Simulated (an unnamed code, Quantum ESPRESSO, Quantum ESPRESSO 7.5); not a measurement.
# honeycomb InP, 1 layer: response to a perpendicular field

Aim: how honeycomb InP, 1 layer screens a field along its normal, and what the field does to its bands.

Program: Quantum ESPRESSO 7.5. Level of theory: plane-wave DFT, RPBE, GBRV ultrasoft pseudopotentials made under PBE (geometry and cross-check by the unnamed code with PAW datasets; geometry under PBE). Results are calculated unless marked as measured.

## 1. Starting point

The cell holds 2 atoms: 1 P and 1 In. Cell: a = 4.250 Å, b = 4.250 Å, c = 17.500 Å, α = 90.0°, β = 90.0°, γ = 120.0°. It derives from InP. Vacuum lies along c.

This sheet is a model structure: its symmetry is held, and its stability is not tested here.

## 2. Geometry from the unnamed code

The geometry comes first, from a plane-wave PAW code, so that the later runs on this slab share one structure.

input.yaml

```yaml
crystal:
  lattice:
    - [4.25, 0.0, 0.0]
    - [-2.125, 3.6806079661, 0.0]
    - [0.0, 0.0, 17.5]
  atoms:
    - { symbol: P, position: [0.6666666667, 0.3333333333, 0.4857142857] }
    - { symbol: In, position: [0.3333333333, 0.6666666667, 0.5142857143] }
kpoints:
  mp_grid: { grid: [6, 6, 1] }
hamiltonian:
  xc: pbe
scf:
  occupations: { method: fermi_dirac, width: 0.05 }
  convergence: { dr2_threshold: 1.0e-08 }
efield:
  axis: 3
  dipole_correction: true
  ramp_position: 0.97
  ramp_width: 0.04
relax:
  f_tol: 0.01
  cell: { fix: [c, alpha, beta] }
output:
  write_potential: true
  write_density: true
  volumetric_format: npy
```

Started as:

```console
$ dft run input.yaml --threads 2 --pin off --max-ram 4096MiB --backend cpu --events-out ev --progress --plain --runs-dir out
```

Numbers of over 12 decimals in the logs are rounded to 6 here.

Log:

```text
Warning: relax.cell: scf.convergence.dr2_threshold = 1e-8 eV is looser than the 2e-10 eV advised for a relaxation that steers and ends on the stress (1e-10 eV for each atom of the cell: 2). What an SCF threshold leaves in a stress goes as its square root, and in the free energy as the threshold itself, and one threshold admits the most on a small cell: [figures from the program's tests cut] Set scf.convergence.dr2_threshold to 2e-10 eV or tighter. The threshold is an SCF's pass mark: one that does not reach it within its budget of iterations ends unconverged, or closes short of it on a stop that the run arms, and scf.convergence.dr2_threshold's page says what that costs each kind of run
Engine: dft, aarch64-unknown-linux-gnu
Pseudopotentials: kind: paw
Pseudopotential: P, paw, valence charge 5, recommended cutoff 420 eV (normal), P.paw
Pseudopotential: In, paw, valence charge 13, recommended cutoff 420 eV (normal), In.paw
Functional definition: PBE
  parameter kappa = 0.804
  parameter beta = 0.066725
  exchange = pbe_x(kappa = kappa, mu = beta*pi^2/3)
  correlation = pbe_c(beta = beta)
Crystal: 2 atoms, lattice volume = 273.745 Å³
Basis set: ecut = 420 eV, 5333 PW (Γ), exchange–correlation on 60×60×240 points (8 copies of the dense FFT grid, shifted against one another)
Bands: 13, of which v1, the nominal top of the filled ones, is band 9 counted from 1 (8 counted from 0)
Symmetry: 6 space group operations
Space group: P3m1 (ITA 156), of the structure as read, at distance tolerance 6.5e-5 Å
k-points: 7 of 36 (time reversal used)
Non-local potential: P, projectors of the file, l = 0: 2, l = 1: 2, l = 2: 2
Non-local potential: In, projectors of the file, l = 0: 2, l = 1: 2, l = 2: 2, l = 3: 2
PAW form: soft (Blöchl's): semilocal exchange-correlation on the pseudo side does not see the compensation charge
PAW one-centre angular grid: P, 110 points (default); XC on 64 Gauss nodes
PAW one-centre angular grid: In, 590 points (default); XC on 64 Gauss nodes
Initial density: superposition of atomic densities (neutral atoms: chi_scale 0, normalization atom), corrected by the library's trained network
Initial wavefunctions: pseudopotential atomic-orbital guess
Functional: x = pbe(κ = 0.804, μ = 0.219515), c = pbe(β = 0.066725)
SCF iter   1: F=—  HF=-6353.123460 eV  |F-HF|=—  |Δ(HF+E_count)|=         —  Δρ=1.80e-3  dr2=1.49e-2  ethr=1.77e-3  p=0.077 e·Å  D=5.06e-2 V/Å  ΔV_dip=-0.89 eV  dr2_dipole=3.30e-5  V_vac-E_F(+/−)=4.22/5.11 eV  ⟨swp⟩=7.6  Hψ=683  notcnv=0
efield: sawtooth ramp at fractional position 0.9700 (set: `efield.ramp_position`, or a place that a band, a saddle search or an elastic batch's reference lends), width 0.0400; the density the first Hamiltonian is built on has a dipole p = 0.077 e·Å; the dipole correction subtracts the counter field D = 5.06e-2 V/Å, which shifts the + side's vacuum level by -0.89 eV against the − side's; the planar-averaged density in the ramp window peaks in size at 8.6e-6 e/Å³
preconditioner: auto → none  [insulator: Δε(μ)=0.883 eV  Ē_g=13.785 eV  σ=0.050 eV  W_gap=1.00  n_scr=14 (ndim 8)  ℏωp=9.5 eV  f_vac=0.721  D(μ)=0.00/eV (n_scr^D=0)  ε∞_Penn≈1.5]
SCF iter   2: F=—  HF=-6353.123916 eV  |F-HF|=—  |Δ(HF+E_count)|=   4.56e-4  Δρ=6.42e-4  dr2=1.57e-3  ethr=8.28e-5  p=0.082 e·Å  D=5.39e-2 V/Å  ΔV_dip=-0.94 eV  dr2_dipole=2.58e-5  V_vac-E_F(+/−)=4.21/5.15 eV  ⟨swp⟩=2.7  Hψ=238  notcnv=0
SCF iter   3: F=—  HF=-6353.124904 eV  |F-HF|=—  |Δ(HF+E_count)|=   9.88e-4  Δρ=3.12e-4  dr2=6.39e-4  ethr=8.70e-6  p=0.086 e·Å  D=5.71e-2 V/Å  ΔV_dip=-1.00 eV  dr2_dipole=4.45e-5  V_vac-E_F(+/−)=4.16/5.16 eV  ⟨swp⟩=3.0  Hψ=196  notcnv=0
SCF iter   4: F=—  HF=-6353.125275 eV  |F-HF|=—  |Δ(HF+E_count)|=   3.71e-4  Δρ=2.25e-4  dr2=7.22e-4  ethr=3.55e-6  p=0.081 e·Å  D=5.34e-2 V/Å  ΔV_dip=-0.93 eV  dr2_dipole=1.38e-4  V_vac-E_F(+/−)=4.20/5.13 eV  ⟨swp⟩=2.3  Hψ=175  notcnv=0
SCF iter   5: F=—  HF=-6353.125181 eV  |F-HF|=—  |Δ(HF+E_count)|=   9.43e-5  Δρ=6.48e-5  dr2=2.15e-5  ethr=3.55e-6  p=0.085 e·Å  D=5.60e-2 V/Å  ΔV_dip=-0.98 eV  dr2_dipole=2.15e-6  V_vac-E_F(+/−)=4.17/5.15 eV  ⟨swp⟩=2.0  Hψ=104  notcnv=0
SCF iter   6: F=—  HF=-6353.125199 eV  |F-HF|=—  |Δ(HF+E_count)|=   1.80e-5  Δρ=1.87e-5  dr2=9.11e-7  ethr=1.20e-7  p=0.085 e·Å  D=5.64e-2 V/Å  ΔV_dip=-0.99 eV  dr2_dipole=4.02e-8  V_vac-E_F(+/−)=4.17/5.15 eV  ⟨swp⟩=3.0  Hψ=158  notcnv=0
SCF iter   7: F=—  HF=-6353.125140 eV  |F-HF|=—  |Δ(HF+E_count)|=   5.85e-5  Δρ=3.69e-6  dr2=3.24e-8  ethr=5.06e-9  p=0.085 e·Å  D=5.64e-2 V/Å  ΔV_dip=-0.99 eV  dr2_dipole=2.25e-10  V_vac-E_F(+/−)=4.17/5.15 eV  ⟨swp⟩=2.3  Hψ=125  notcnv=0
SCF iter   8: F=-6353.125140 eV  HF=-6353.125140 eV  |F-HF|=4.21e-9  |Δ(HF+E_count)|=   4.77e-8  Δρ=7.80e-7  dr2=1.99e-9  ethr=5.56e-11  p=0.085 e·Å  D=5.64e-2 V/Å  ΔV_dip=-0.99 eV  dr2_dipole=1.22e-11  V_vac-E_F(+/−)=4.17/5.15 eV  ⟨swp⟩=9.7  Hψ=567  notcnv=0
SCF 1 converged in 8 iterations: F = -6353.125140 eV  dr2 = 1.99e-9
  greatest PAW one-centre occupation: 0.982 electrons in one spin orbital (limit 2), on the In atom at site 1 (counted from 0), in its partial waves of l = 2
relax step   1: F+E_penalty+E_count = -6353.12514012 eV  Δ(F+E_penalty+E_count) = +0.000e0 eV  max|allowed force component| = 3.930e-2 eV/Å  Δτ_max = 0.0000 Å  P = -0.197 GPa  Ω = 273.745 Å³  fix = [c, alpha, beta]  reactions: c -0.011 GPa  (8 SCF iters, accepted)
Crystal: 2 atoms, lattice volume = 270.808 Å³
Basis set: ecut = 420 eV, 5285 PW (Γ), exchange–correlation on 60×60×240 points (8 copies of the dense FFT grid, shifted against one another)
Initial density: handed on by an earlier stage of this run
Initial wavefunctions: those handed on with the density
iter 1 solved again at ethr=3.97e-6 eV; its pass at ethr=3.10e-3 eV (dr2=7.14e-4 eV) is discarded
SCF iter   1: F=—  HF=-6353.128861 eV  |F-HF|=—  |Δ(HF+E_count)|=         —  Δρ=3.38e-4  dr2=8.00e-4  ethr=3.97e-6  p=0.084 e·Å  D=5.64e-2 V/Å  ΔV_dip=-0.99 eV  dr2_dipole=2.33e-5  V_vac-E_F(+/−)=4.16/5.14 eV  ⟨swp⟩=3.0  Hψ=736  notcnv=0
efield: sawtooth ramp at fractional position 0.9700 (set: `efield.ramp_position`, or a place that a band, a saddle search or an elastic batch's reference lends), width 0.0400; the density the first Hamiltonian is built on has a dipole p = 0.084 e·Å; the dipole correction subtracts the counter field D = 5.64e-2 V/Å, which shifts the + side's vacuum level by -0.99 eV against the − side's; the planar-averaged density in the ramp window peaks in size at 1.1e-7 e/Å³
[...]
SCF iter   1: F=—  HF=-6353.128900 eV  |F-HF|=—  |Δ(HF+E_count)|=         —  Δρ=1.16e-4  dr2=8.22e-5  ethr=3.91e-7  p=0.085 e·Å  D=5.72e-2 V/Å  ΔV_dip=-1.00 eV  dr2_dipole=7.69e-7  V_vac-E_F(+/−)=4.11/5.11 eV  ⟨swp⟩=3.0  Hψ=717  notcnv=0
efield: sawtooth ramp at fractional position 0.9700 (set: `efield.ramp_position`, or a place that a band, a saddle search or an elastic batch's reference lends), width 0.0400; the density the first Hamiltonian is built on has a dipole p = 0.085 e·Å; the dipole correction subtracts the counter field D = 5.72e-2 V/Å, which shifts the + side's vacuum level by -1.00 eV against the − side's; the planar-averaged density in the ramp window peaks in size at 1.1e-7 e/Å³
preconditioner: auto → none  [insulator: Δε(μ)=1.057 eV  Ē_g=13.835 eV  σ=0.050 eV  W_gap=1.00  n_scr=14 (ndim 8)  ℏωp=9.6 eV  f_vac=0.721  D(μ)=0.00/eV (n_scr^D=0)  ε∞_Penn≈1.5]
SCF iter   2: F=—  HF=-6353.128889 eV  |F-HF|=—  |Δ(HF+E_count)|=   1.08e-5  Δρ=6.46e-5  dr2=4.06e-5  ethr=3.91e-7  p=0.086 e·Å  D=5.77e-2 V/Å  ΔV_dip=-1.01 eV  dr2_dipole=6.22e-6  V_vac-E_F(+/−)=4.10/5.11 eV  ⟨swp⟩=3.0  Hψ=164  notcnv=0
SCF iter   3: F=—  HF=-6353.128881 eV  |F-HF|=—  |Δ(HF+E_count)|=   8.14e-6  Δρ=3.01e-5  dr2=8.21e-6  ethr=2.26e-7  p=0.085 e·Å  D=5.69e-2 V/Å  ΔV_dip=-1.00 eV  dr2_dipole=1.29e-6  V_vac-E_F(+/−)=4.11/5.10 eV  ⟨swp⟩=3.0  Hψ=152  notcnv=0
SCF iter   4: F=—  HF=-6353.128817 eV  |F-HF|=—  |Δ(HF+E_count)|=   6.34e-5  Δρ=1.46e-5  dr2=5.14e-7  ethr=4.56e-8  p=0.085 e·Å  D=5.71e-2 V/Å  ΔV_dip=-1.00 eV  dr2_dipole=1.92e-8  V_vac-E_F(+/−)=4.10/5.10 eV  ⟨swp⟩=2.0  Hψ=104  notcnv=0
SCF iter   5: F=—  HF=-6353.128817 eV  |F-HF|=—  |Δ(HF+E_count)|=   9.54e-8  Δρ=4.12e-6  dr2=3.81e-8  ethr=2.85e-9  p=0.085 e·Å  D=5.71e-2 V/Å  ΔV_dip=-1.00 eV  dr2_dipole=1.99e-9  V_vac-E_F(+/−)=4.10/5.10 eV  ⟨swp⟩=2.0  Hψ=115  notcnv=0
SCF iter   6: F=-6353.128817 eV  HF=-6353.128817 eV  |F-HF|=1.01e-9  |Δ(HF+E_count)|=   1.77e-8  Δρ=6.19e-7  dr2=7.42e-10  ethr=5.56e-11  p=0.085 e·Å  D=5.71e-2 V/Å  ΔV_dip=-1.00 eV  dr2_dipole=1.09e-11  V_vac-E_F(+/−)=4.10/5.10 eV  ⟨swp⟩=9.4  Hψ=582  notcnv=0
SCF 3 converged in 6 iterations: F = -6353.128817 eV  dr2 = 7.42e-10
relax step   3: F+E_penalty+E_count = -6353.12881730 eV  Δ(F+E_penalty+E_count) = -2.405e-4 eV  max|allowed force component| = 1.032e-3 eV/Å  Δτ_max = 0.0013 Å  P = +0.002 GPa  Ω = 269.935 Å³  energy of the carried Pulay correction = +1.588e-4 eV  fix = [c, alpha, beta]  reactions: c +0.000 GPa  (6 SCF iters, accepted)
Initial wavefunctions: pseudopotential atomic-orbital guess (no wavefunctions were taken with the density)
iter 1 solved again at ethr=2.47e-7 eV; its pass at ethr=3.10e-3 eV (dr2=4.45e-5 eV) is discarded
SCF iter   1: F=—  HF=-6353.128703 eV  |F-HF|=—  |Δ(HF+E_count)|=         —  Δρ=1.01e-5  dr2=5.04e-8  ethr=2.47e-7  p=0.085 e·Å  D=5.71e-2 V/Å  ΔV_dip=-1.00 eV  dr2_dipole=5.37e-11  V_vac-E_F(+/−)=4.10/5.10 eV  ⟨swp⟩=4.3  Hψ=983  notcnv=0
efield: sawtooth ramp at fractional position 0.9700 (set: `efield.ramp_position`, or a place that a band, a saddle search or an elastic batch's reference lends), width 0.0400; the density the first Hamiltonian is built on has a dipole p = 0.085 e·Å; the dipole correction subtracts the counter field D = 5.71e-2 V/Å, which shifts the + side's vacuum level by -1.00 eV against the − side's; the planar-averaged density in the ramp window peaks in size at 1.0e-7 e/Å³
preconditioner: auto → none  [insulator: Δε(μ)=1.056 eV  Ē_g=13.834 eV  σ=0.050 eV  W_gap=1.00  n_scr=14 (ndim 8)  ℏωp=9.6 eV  f_vac=0.721  D(μ)=0.00/eV (n_scr^D=0)  ε∞_Penn≈1.5]
SCF iter   2: F=—  HF=-6353.128651 eV  |F-HF|=—  |Δ(HF+E_count)|=   5.18e-5  Δρ=4.44e-6  dr2=1.06e-8  ethr=2.80e-10  p=0.085 e·Å  D=5.71e-2 V/Å  ΔV_dip=-1.00 eV  dr2_dipole=2.24e-10  V_vac-E_F(+/−)=4.10/5.10 eV  ⟨swp⟩=3.1  Hψ=197  notcnv=0
SCF iter   3: F=—  HF=-6353.128651 eV  |F-HF|=—  |Δ(HF+E_count)|=   1.69e-8  Δρ=1.39e-6  dr2=1.05e-8  ethr=5.56e-11  p=0.085 e·Å  D=5.71e-2 V/Å  ΔV_dip=-1.00 eV  dr2_dipole=1.92e-9  V_vac-E_F(+/−)=4.10/5.10 eV  ⟨swp⟩=12.3  Hψ=713  notcnv=0
SCF iter   4: F=-6353.128651 eV  HF=-6353.128651 eV  |F-HF|=3.15e-9  |Δ(HF+E_count)|=  6.23e-10  Δρ=7.65e-7  dr2=3.47e-9  ethr=5.56e-11  p=0.085 e·Å  D=5.71e-2 V/Å  ΔV_dip=-1.00 eV  dr2_dipole=6.15e-10  V_vac-E_F(+/−)=4.10/5.10 eV  ⟨swp⟩=6.9  Hψ=574  notcnv=0
SCF 4 converged in 4 iterations: F = -6353.128651 eV  dr2 = 3.47e-9
relax step   4: F+E_penalty+E_count = -6353.12865103 eV  Δ(F+E_penalty+E_count) = +1.663e-4 eV  max|allowed force component| = 9.969e-4 eV/Å  Δτ_max = 0.0000 Å  P = +0.002 GPa  Ω = 269.935 Å³  fix = [c, alpha, beta]  reactions: c -0.000 GPa  stress off target by 3.04e-3 GPa on what of the cell is left free  SCF on the basis re-selected at this cell (its energy is not comparable with the rows above)  (4 SCF iters)
basis re-selected at this cell: Δ(F+E_penalty+E_count) = +1.663e-4 eV, ΔP = -0.000 GPa vs the last step (what re-selecting the basis moved, of the pressure what is left beyond the Pulay correction that the steps carried, after the strain that the cell walked since its last selection, with what the two solves' SCF thresholds leave and, on support functions, any second-order correction that the steps lacked; it is no m [...]
SCF converged after 4 iterations
Free energy (F): -6353.128651 eV
Harris-Foulkes:  -6353.128651 eV  (|F-HF|=3.15e-9)
Internal energy: -6353.128649 eV  (E = F + TS)
E sigma→0 (E₀):  -6353.128650 eV
Entropy (-TS):   -0.000002 eV (-0.001 meV/atom)
Fermi energy:    -2.416164 eV
Dipole field:    D = 0.057100 V/Å  (p = 0.085179 e·Å, saw-weighted, corrected)
Work function:   Φ+ = 4.1043 eV   Φ− = 5.1035 eV
Levels:          The Fermi level and band energies are counted from a zero that moves with the ramp; work functions are not
--- Per-component energies (eV) ---
  E_band       = -223.758219
  E_kinetic    = 310.683214
  E_local      = -5675.075896  (includes V_loc(G=0)·N_el)
  E_nonlocal   = 400.988776
  E_hartree    = 2604.265520
  E_xc         = -275.255851
  E_vxc        = -157.883844  (∫ρ·V_xc dr)
  E_paw        = -4724.144938  (= ΣΔE_a)
  E_vpaw       = -310.712384  (= ΣTr[D̂ρ^β])
  E_aug_tail   = 0.000029  (compensation charges beyond the density's cutoff)
  E_efield     = 0.002432  (sawtooth field / dipole correction)
  E_vefield    = -0.288714  (∫n·V_field dr)
  E_ewald      = 1005.408065
  E_smearing   = -0.000002  (= −TS)
  E_closure    = 0.000000  (closes the sum)
  Σ components = -6353.128651   (vs F -6353.128651, Δ=0.00e0)
--- Forces (eV/Å), atoms counted from 1 ---
  atom   1  P     -0.00000000    -0.00000000     0.00101131
  atom   2  In     0.00000000     0.00000000    -0.00098256
  max |Σ_I F_I| component: 2.87e-5 eV/Å
--- Stress (GPa, compression-positive) ---
        0.003043       0.000000       0.000000
        0.000000       0.003043      -0.000000
        0.000000      -0.000000      -0.000338
  P = ⅓ Tr σ = 0.0019 GPa (0.019 kbar)
--- Band table (eV; the first three rows and the last of 7) ---
  k-point 0: bands = [... 5 lower, -13.0218, -4.9142, -3.1654, -3.1654, -1.9061, 0.5726, 1.9880, 1.9880]
  k-point 1: bands = [... 5 lower, -12.7918, -5.3474, -4.2503, -3.5679, -0.7175, 0.7381, 1.8405, 2.3109]
  k-point 2: bands = [... 5 lower, -12.1911, -7.1714, -4.1920, -3.7835, -0.6346, 0.2580, 2.3595, 3.2335]
  k-point 6: bands = [... 5 lower, -11.5107, -8.0978, -5.8069, -2.9623, -0.8226, 2.4483, 2.4490, 3.8035]
--- Relaxed structure (3 steps of the walk, 3 accepted, 1 SCFs on fresh bases) ---
  F+E_penalty+E_count = -6353.12865103 eV   max|allowed force component| = 9.969e-4 eV/Å   (the final SCF, on the basis selected at the relaxed cell)
  cell:  # Å, volume = 269.9355 Å³
    - [4.220323, 0.0, 0]
    - [-2.110161, 3.654907, 0]
    - [0, 0, 17.5]
  atoms:
    - { symbol: P, position: [0.666667, 0.333333, 0.485775] }
    - { symbol: In, position: [0.333333, 0.666667, 0.514225] }
```

Wall time 5.5 s (2 threads of Arm Neoverse V1, shared host); peak memory 0.42 GiB.

Step by step:

```
step  energy less that of the first step (eV)  largest force component (eV/Å)  pressure (GPa)  volume (Å³)
   1                                   0.0000                          0.0393           -0.20       273.75
   2                                  -0.0034                          0.0137           -0.05       270.81
   3                                  -0.0037                          0.0010            0.00       269.94
  4*                                  -0.0035                          0.0010            0.00       269.94
```

Relaxation steps marked * repeat the geometry before them on a plane-wave basis chosen anew for their cell, so energy and pressure can jump there.

Forces are held to the 6 operations that the run works with; a distortion that breaks them can't arise in this run.

```
cell as run  before  after  change
      a (Å)   4.250  4.220  -0.7 %
      b (Å)   4.250  4.220  -0.7 %
```

Final coordinates:

```cif
data_structure
_symmetry_space_group_name_H-M 'P 1'
_symmetry_Int_Tables_number 1
_cell_length_a 4.2203
_cell_length_b 4.2203
_cell_length_c 17.5000
_cell_angle_alpha 90.000
_cell_angle_beta 90.000
_cell_angle_gamma 120.000
_cell_volume 269.94
loop_
_atom_site_label
_atom_site_type_symbol
_atom_site_fract_x
_atom_site_fract_y
_atom_site_fract_z
_atom_site_occupancy
P1 P 0.66667 0.33333 0.48578 1
In2 In 0.33333 0.66667 0.51422 1
```

Numbers from this step:

* free energy: -6353.1287 eV
* Fermi energy: -2.416 eV
* gap by band count: 1.056 eV
* symmetry operations: 6
* dipole along the normal: 0.08518 e·Å
* vacuum level at the upper face over a Fermi level inside the gap: 4.104 eV
* vacuum level at the lower face over a Fermi level inside the gap: 5.104 eV

(Continued in part 2 of 7.)

[Logs are printed without paths, hosts, clocks, repeated set-up lines and the standing remarks that a program may print on its own settings, such as how far it seeks lower states.]

[Hosts, paths, dates, database ids (printed as entryN), source tags and the programs' standing remarks are cut or masked in the printed files.]

[Maps of the electrostatic potential energy from the unnamed code leave out the sawtooth potential of an applied field or a dipole correction, so their vacuum need not be flat; planar profiles and work functions include it.]
